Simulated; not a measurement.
Records of electronic-structure calculations.

```
From HSE06 to G0W0: InAs (honeycomb monolayer)
1.0
     4.35944    0.00000    0.00000
    -2.17972    3.77539    0.00000
     0.00000    0.00000   24.50000
In As
1 1
Direct
  0.33333 0.66667 0.48649
  0.66667 0.33333 0.51351
# method: G0W0 on HSE06, plane waves, PAW; PAW set soft_1 (and 1 further level or step)
# program: unnamed code
# settings of one run: cutoff 420 eV, 6×6×1 k-mesh, PAW set soft 1, empty bands 363, screening cutoff 54 eV, screening contour deformation, QP bands (v2, c2)
# cost: 2 runs, 11 min in all on 4 threads of Arm Neoverse V1, shared host (the runs of this entry)
# notes: In doubt: masses and optical values from hybrid runs of this build are listed as unsure (in some of the runs), which bears on the screening that GW takes from such a start. Values taken over the cell’s volume include its vacuum. The structure was relaxed with PBE. Limits: coarse mesh for a sheet; no spin-orbit coupling. The differences hold parts that these runs do not separate: finite bands, cutoffs and mesh, points of the zone that were not corrected, the start of G0W0, spin-orbit coupling missing from it, static nuclei, no electron-hole attraction, a cell that is not a measured one, and what each experiment reads as the gap. [rest of the remark cut]
# HSE06 gap over mesh and listed points: 1.521 eV, from k = (0.333, 0.333, 0.000) to k = Γ
# G0W0@HSE06 gap over 6 of 7 irreducible mesh points: 2.104 eV, direct, at k = Γ
# GW settings: 6×6×1 mesh, 363 empty bands, screening to 54 eV, PAW set soft_1 files
# known limits: finite bands, screening cutoff and k mesh; no spin-orbit coupling in G0W0; d shells not analysed
```

[Paths, hosts, dates, memory and timing lines, banners, echoed tables and standing remarks are left out of the program output.]

[Logs are printed without paths, hosts, clocks, repeated set-up lines and the standing remarks that a program may print on its own settings, such as how far it seeks lower states.]

[Runs of the session that timed out or met a known fault of the program may be left out.]

[Cells called generated may have been cut or substituted from an entry of the Crystallography Open Database or the Materials Project.]

[Hosts, paths, dates, database ids (printed as entryN), source tags and the programs' standing remarks are cut or masked in the printed files.]
